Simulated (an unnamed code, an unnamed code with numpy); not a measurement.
## GaP: Seebeck coefficient, 300 K against p-type doping, fitted and tested on a withheld row

System: GaP, 1 Ga and 1 P in the cell, space group F-43m. Cell as run: a = 3.855, b = 3.855, c = 3.855 Å, angles 60.0, 60.0, 60.0°, 2 atoms. From the study “Band extrema and thermoelectric coefficients of GaP”.

Method: DFT r2SCAN, scalar-relativistic, plane waves, PAW; PAW set soft_1 (unnamed code). Settings shared by all rows: cutoff 500 eV. The valence top is 3-fold degenerate, so holes have several branches whose masses depend on direction. Spin–orbit coupling, left out here, would split a branch off, which lowers the hole density of states and the p-type Seebeck coefficient. Semilocal functionals usually give gaps that are too small, and light masses that are too light along with them. Spin–orbit coupling is left out, which can shift and split bands of the heavier elements.

Boltzmann transport in rigid bands with a constant relaxation time, without phonon drag. Mean of the diagonal.

Computed values, one withheld:

```
p-type doping (cm⁻³)  Seebeck coefficient, 300 K (μV/K)
            1.000e17                              745.7
            1.000e18                              547.6
            3.000e18                                  ?
            1.000e19                              351.7
            3.000e19                              261.8
            1.000e20                              168.6
            3.000e20                               89.1
            1.000e21                               39.5
```

**Question.** Choose a law, fit it, and give the withheld Seebeck coefficient, 300 K (p-type doping = 3.000e18 cm⁻³).

**Law.** For a non-degenerate semiconductor the Seebeck coefficient moves by (k/e) ln 10 = 198 μV/K for each decade of carriers, a straight line in log10 n. Only rows with |S| over 200 μV/K (a picked bound, near the onset of degeneracy) and past any maximum of |S| are used. In symbols, S = c0 + c1 log10 n, with Seebeck coefficient, 300 K in μV/K.

**Fit.** Least squares on 4 rows: the means are 18.3693 for log10 n and 476.7 for the value; the sums about the means are Sxx = 3.63615 and Sxy = -711.407. So c1 = Sxy/Sxx = -195.649 and c0 = 476.7 − c1 × 18.3693 = 4070.62.

```
p-type doping (cm⁻³)  log10 n  computed     fit  computed − fit
            1.000e17       17     745.7  744.59            1.11
            1.000e18       18     547.6  548.94           -1.34
            1.000e19       19     351.7  353.29           -1.59
            3.000e19   19.477     261.8  259.96            1.84
```

The slope is -196 μV/K a decade, 99 % of the non-degenerate 198.

**Prediction.** At p-type doping = 3.000e18 cm⁻³, log10 n = 18.477, so the law predicts 455.61 μV/K. The computed value is 453.5 μV/K, 2.11 below the prediction (0.5 % of it). The row lies between fitted rows, so this is an interpolation. The miss is 1.4 times the rms residual of the fit, 1.49.

Measured cost of this study's runs, whether or not they are used above (unnamed code, r2SCAN, GaP, 2 atoms, cutoff 500 eV), all on 4 threads of Arm Neoverse N1, shared host:

| run | k-mesh | dense mesh | runs | wall time |
| --- | --- | --- | --- | --- |
| SCF | 6×6×6 | – | 1 | 1.7 s |
| cell relaxation | 8×8×8 | – | 2 | 6.2 to 11 s each |
| SCF, dense-mesh levels and bands, from a saved state | 8×8×8 | 18×18×18 | 1 | 12 s |
| SCF and states at listed k-points, from a saved state | 8×8×8 | – | 3 | 6.4 to 12 s each |

Each time is that of one step. Some steps read the files of earlier runs, which need not all be listed here.

[Launcher and loader lines and one remark on files are left out of these logs.]

[Logs are printed without paths, hosts, clocks, repeated set-up lines and the standing remarks that a program may print on its own settings, such as how far it seeks lower states.]

[Hosts, paths, dates, database ids (printed as entryN), source tags and the programs' standing remarks are cut or masked in the printed files.]
